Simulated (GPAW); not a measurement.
# Work function of O/Cu(100) at several levels, part 2 of 2

Aim: the work function of both faces of O/Cu(100), and its spread over functionals and bases.

GPAW 26.7.0; GPAW, PAW setups; slab in vacuum, relaxation (the session's first sound run).

So far, upper work function (eV): step 2 (relaxing the atoms, PBE, GPAW) 6.04; step 4 (self-consistent run: xc = "RPBE") 5.86; step 5 (self-consistent run: xc = "LDA") 6.49; step 6 (self-consistent run: xc = "revPBE") 5.88; step 7 (self-consistent run: xc = "vdW-DF2", GPAW, PAW setups, GPAW) 6.58.

### Step 8. OptPBE vdW: xc = "optPBE-vdW"

The same geometry under optPBE-vdW, to see how far the functional moves the levels against the vacuum (the van der Waals functionals take revPBE setups).

Contents of run.py:

```python
import json
import numpy as np
from ase import Atoms
from gpaw import GPAW, PW

slab = Atoms(
    ['Cu', 'Cu', 'Cu', 'Cu', 'O'],
    positions=[
        [1.27633, 1.27633, 8.00000],
        [0.00000, 0.00000, 9.80500],
        [1.27633, 1.27633, 11.61179],
        [-0.00000, 0.00000, 13.71249],
        [1.27633, 1.27633, 14.31403]],
    cell=[[2.55266, 0.0, 0.0], [0.0, 2.55266, 0.0], [0.0, 0.0, 22.22886]],
    pbc=[True, True, False])

slab.calc = GPAW(mode=PW(500), xc='optPBE-vdW', kpts={'size': (12, 12, 1), 'gamma': True},
                 occupations={'name': 'fermi-dirac', 'width': 0.1}, nbands='160%',
                 convergence={'density': 1e-05}, maxiter=200,
                 poissonsolver={'dipolelayer': 'xy'},
                 symmetry={'tolerance': 1e-3}, txt='slab.txt')
result = {}
energy = slab.get_potential_energy()
fermi = slab.calc.get_fermi_level()
v = slab.calc.get_electrostatic_potential().mean((0, 1)) - fermi
n = slab.calc.get_pseudo_density().mean((0, 1))
L = slab.cell[2, 2]
z = np.arange(len(v)) * L / len(v)
low, high = slab.positions[:, 2].min(), slab.positions[:, 2].max()
below, above = np.interp([low - 5.8, high + 5.8], z, v)
slopes = [np.interp(x, z, np.gradient(v, z)) for x in (low - 5.8, high + 5.8)]
eps = np.array([[slab.calc.get_eigenvalues(k, s) for k in range(len(slab.calc.get_ibz_k_points()))]
                for s in range(slab.calc.get_number_of_spins())]) - fermi
top, bottom = eps[eps < 0].max(), eps[eps > 0].min()
dipole = slab.get_dipole_moment()[2]
print(f'energy {energy:.4f} eV, Fermi level {fermi:.4f} eV, dipole {dipole:.5f} e A')
print(f'potential 5.8 A off the faces, from the Fermi level: lower {below:.4f} eV, upper {above:.4f} eV')
print(f'slope of the potential there: lower {slopes[0]:.5f}, upper {slopes[1]:.5f} eV/A')
print(f'nearest levels on the mesh: {top:.4f} and {bottom:.4f} eV')
print('magnetic moment', round(slab.get_magnetic_moment(), 3))
result.update(energy=energy, fermi=fermi, dipole=dipole, below=below, above=above, slopes=slopes, edges=[top, bottom],
              z=z.tolist(), v=v.tolist(), n=n.tolist(), positions=slab.positions.tolist(),
              forces=slab.get_forces(apply_constraint=False).tolist(), moments=slab.get_magnetic_moments().tolist())
json.dump(result, open('result.json', 'w'))
```

Run with:

```
$ OMP_NUM_THREADS=1 OPENBLAS_NUM_THREADS=1 python run.py
```

The job ended after 2.4 min (1 thread of Arm Neoverse V1, shared host; peak memory 0.37 GiB).

Numbers from this step:

```yaml
dipole_along_the_normal: -0.06178 e·Å
levels_nearest_the_fermi_level_on_the_mesh: -0.01528, 0.01623 eV from the Fermi level
upper_work_function: 6.330 eV
lower_work_function: 4.629 eV
```

The electrostatic potential energy of an electron (without an applied field's), less the Fermi level, planar mean by z:

z (Å), electrostatic potential energy of an electron (without an applied field's), less the Fermi level, planar mean (eV) and a bar from the least value:
```
      0.0        5.5 #############################
      0.5        4.6 ############################
      1.0        4.6 ############################
      1.5        4.6 ############################
      2.0        4.6 ############################
      2.5        4.6 ############################
      3.0        4.6 ############################
      3.5        4.6 ############################
      4.0        4.6 ############################
      4.5        4.6 ############################
      5.0        4.6 ############################
      5.5        4.5 ############################
      6.0        4.4 ############################
      6.5        3.7 ###########################
      7.0        1.7 ########################
      7.5       -5.6 ################
      8.0      -15.7 ####
      8.5       -6.1 ###############
      9.0       -2.0 ####################
      9.5      -11.2 #########
     10.0      -13.9 ######
     10.5       -2.9 ###################
     11.0       -4.0 ##################
     11.5      -15.1 #####
     12.0       -8.8 ############
     12.5       -0.6 ######################
     13.0       -2.4 ####################
     13.5      -14.5 #####
     14.0      -18.9 
     14.5      -11.1 #########
     15.0        3.3 ##########################
     15.5        5.8 #############################
     16.0        6.2 ##############################
     16.5        6.3 ##############################
     17.0        6.3 ##############################
     17.5        6.3 ##############################
     18.0        6.3 ##############################
     18.5        6.3 ##############################
     19.0        6.3 ##############################
     19.5        6.3 ##############################
     20.0        6.3 ##############################
     20.5        6.3 ##############################
     21.0        6.3 ##############################
     21.5        6.3 ##############################
     22.0        6.0 ##############################
```

The upper face's work function is 6.330 eV, against 6.039 eV in the first plane-wave PBE run at this geometry.

### Step 9. Real-space grid: mode = "fd"

A real-space grid is a second complete basis, so it checks the plane-wave result.

run.py: that of step 8 with these lines changed.

```diff
@@ -3,3 +3,3 @@
 from ase import Atoms
-from gpaw import GPAW, PW
+from gpaw import GPAW
 
@@ -16,3 +16,3 @@
 
-slab.calc = GPAW(mode=PW(500), xc='optPBE-vdW', kpts={'size': (12, 12, 1), 'gamma': True},
+slab.calc = GPAW(mode='fd', h=0.18, xc='PBE', kpts={'size': (12, 12, 1), 'gamma': True},
                  occupations={'name': 'fermi-dirac', 'width': 0.1}, nbands='160%',
```

It took 10 min on 1 thread; peak memory 0.99 GiB.

This step gave:

- dipole along the normal: -0.05744 e·Å
- levels nearest the Fermi level on the mesh: -0.05785, 0.01813 eV from the Fermi level
- upper work function: 6.049 eV
- lower work function: 4.454 eV

The upper face's work function is 6.049 eV, against 6.039 eV in the first plane-wave PBE run at this geometry.

### Step 10. Atomic orbitals: mode = "lcao"

Atom-centred orbitals end a few angstrom from the surface, which tests how much the density's tail matters.

run.py: that of step 9 with these lines changed.

```diff
@@ -16,4 +16,4 @@
 
-slab.calc = GPAW(mode='fd', h=0.18, xc='PBE', kpts={'size': (12, 12, 1), 'gamma': True},
-                 occupations={'name': 'fermi-dirac', 'width': 0.1}, nbands='160%',
+slab.calc = GPAW(mode='lcao', basis='dzp', h=0.18, xc='PBE', kpts={'size': (12, 12, 1), 'gamma': True},
+                 occupations={'name': 'fermi-dirac', 'width': 0.1}, nbands='120%',
                  convergence={'density': 1e-05}, maxiter=200,
```

The job ended after 4.2 min (1 thread; peak memory 0.3 GiB).

Numbers from this step:

```
dipole along the normal                    : -0.07214 e·Å
levels nearest the Fermi level on the mesh : -0.06267, 0.01196 eV from the Fermi level
upper work function                        : 6.094 eV
lower work function                        : 4.091 eV
```

Electrostatic potential energy of an electron (without an applied field's), less the Fermi level, planar mean against z:

| z (Å) | electrostatic potential energy of an electron (without an applied field's), less the Fermi level, planar mean (eV) |
| --- | --- |
| 0.0 | 5.09 |
| 0.5 | 4.09 |
| 1.0 | 4.09 |
| 1.5 | 4.09 |
| 2.0 | 4.09 |
| 2.5 | 4.09 |
| 3.0 | 4.09 |
| 3.5 | 4.09 |
| 4.0 | 4.09 |
| 4.5 | 4.09 |
| 5.0 | 4.09 |
| 5.5 | 4.06 |
| 6.0 | 3.92 |
| 6.5 | 3.38 |
| 7.0 | 1.45 |
| 7.5 | -5.80 |
| 8.0 | -15.9 |
| 8.5 | -6.16 |
| 9.0 | -2.11 |
| 9.5 | -11.3 |
| 10.0 | -13.9 |
| 10.5 | -2.96 |
| 11.0 | -4.06 |
| 11.5 | -15.2 |
| 12.0 | -8.95 |
| 12.5 | -0.701 |
| 13.0 | -2.47 |
| 13.5 | -14.6 |
| 14.0 | -19.1 |
| 14.5 | -11.3 |
| 15.0 | 3.24 |
| 15.5 | 5.74 |
| 16.0 | 6.06 |
| 16.5 | 6.09 |
| 17.0 | 6.09 |
| 17.5 | 6.09 |
| 18.0 | 6.09 |
| 18.5 | 6.09 |
| 19.0 | 6.09 |
| 19.5 | 6.09 |
| 20.0 | 6.09 |
| 20.5 | 6.09 |
| 21.0 | 6.09 |
| 21.5 | 6.09 |
| 22.0 | 6.09 |

The upper face's work function is 6.094 eV, against 6.039 eV in the first plane-wave PBE run at this geometry.

### Step 11. All levels side by side

Times are for 1 thread of Arm Neoverse V1, shared host. The runs compared:

| no. | run | upper work function (eV) | lower work function (eV) | time | memory (GiB) |
| --- | --- | --- | --- | --- | --- |
| 1 | pw | 6.039 | 4.461 | 2.5 min | 0.25 |
| 2 | RPBE | 5.864 | 4.282 | 2.1 min | 0.25 |
| 3 | LDA | 6.488 | 4.816 | 2.3 min | 0.25 |
| 4 | revPBE | 5.879 | 4.304 | 2.3 min | 0.25 |
| 5 | vdW DF2 | 6.578 | 4.853 | 3.6 min | 0.37 |
| 6 | optPBE vdW | 6.330 | 4.629 | 2.4 min | 0.37 |
| 7 | fd | 6.049 | 4.454 | 10 min | 0.99 |
| 8 | lcao | 6.094 | 4.091 | 4.2 min | 0.3 |

### Step 12. Side by side

Results and costs are gathered.

This step: comparison of work functions, dipole and cost (GPAW 26.7.0).

Ladder, by row:

| step | code | work function, upper (eV) | work function, lower (eV) | dipole (e Å) | wall time (s) | peak memory (GiB) | threads |
| --- | --- | --- | --- | --- | --- | --- | --- |
| pw | GPAW | 6.039 | 4.461 | -0.05736 | 150.7 | 0.25 | 1 |
| RPBE | GPAW | 5.864 | 4.282 | -0.05749 | 128.1 | 0.25 | 1 |
| LDA | GPAW | 6.488 | 4.816 | -0.06071 | 137.9 | 0.25 | 1 |
| revPBE | GPAW | 5.879 | 4.304 | -0.05724 | 138.3 | 0.25 | 1 |
| vdW-DF2 | GPAW | 6.578 | 4.853 | -0.06263 | 217 | 0.37 | 1 |
| optPBE-vdW | GPAW | 6.33 | 4.629 | -0.06178 | 142.7 | 0.37 | 1 |
| fd | GPAW | 6.049 | 4.454 | -0.05744 | 625.4 | 0.99 | 1 |
| lcao | GPAW | 6.094 | 4.091 | -0.07214 | 251.8 | 0.3 | 1 |

### Step 13. A changed run

One more run, with changed settings.

This step: GPAW, PAW setups; slab in vacuum (GPAW 26.7.0).

run.py: that of step 10 with these lines changed.

```diff
@@ -3,3 +3,4 @@
 from ase import Atoms
-from gpaw import GPAW
+from gpaw import GPAW, PW
+from gpaw.external import ConstantElectricField
 
@@ -14,8 +15,8 @@
     cell=[[2.55266, 0.0, 0.0], [0.0, 2.55266, 0.0], [0.0, 0.0, 22.22886]],
-    pbc=[True, True, False])
+    pbc=[True, True, True])
 
-slab.calc = GPAW(mode='lcao', basis='dzp', h=0.18, xc='PBE', kpts={'size': (12, 12, 1), 'gamma': True},
-                 occupations={'name': 'fermi-dirac', 'width': 0.1}, nbands='120%',
-                 convergence={'density': 1e-05}, maxiter=200,
-                 poissonsolver={'dipolelayer': 'xy'},
+slab.calc = GPAW(mode=PW(500), xc='PBE', kpts={'size': (12, 12, 1), 'gamma': True},
+                 occupations={'name': 'fermi-dirac', 'width': 0.1}, nbands='160%',
+                 convergence={'density': 1e-05}, maxiter=50,
+                 external=ConstantElectricField(0.1, [0, 0, 1]),
                  symmetry={'tolerance': 1e-3}, txt='slab.txt')
```

The job ended after 10 min (1 thread; peak memory 0.42 GiB).

The fault put into the input: a field without a dipole layer in a repeating cell, under a cap of 50 iterations, which ended the run (field = 0.1, dipole = false and pbc_z = true).

### Step 14. Outcome

```yaml
work_function_upper_and_lower_face: 6.039 and 4.461 eV
dipole_along_the_normal: -0.0574 e Å
```

What this shows: With plane waves and PBE the work function is 6.04 eV on the upper face and 4.46 eV on the lower. The two faces differ by 1.6 eV, the step that the slab's dipole makes (e p/(ε0 A) gives 1.6 eV), so the dipole layer is needed. Over the sound runs of the table the upper face's work function spans 5.864 (RPBE) to 6.578 eV (vdW-DF2). The cell of 6.52 Å² holds one O, started on one chosen site; other sites and coverages weren't tried. The in-plane lattice was kept as typed, which isn't the functional's own and leaves some strain; spin-orbit coupling and temperature are left out.

[Logs are printed without paths, hosts, clocks, repeated set-up lines and the standing remarks that a program may print on its own settings, such as how far it seeks lower states.]

[Hosts, paths, dates, database ids (printed as entryN), source tags and the programs' standing remarks are cut or masked in the printed files.]
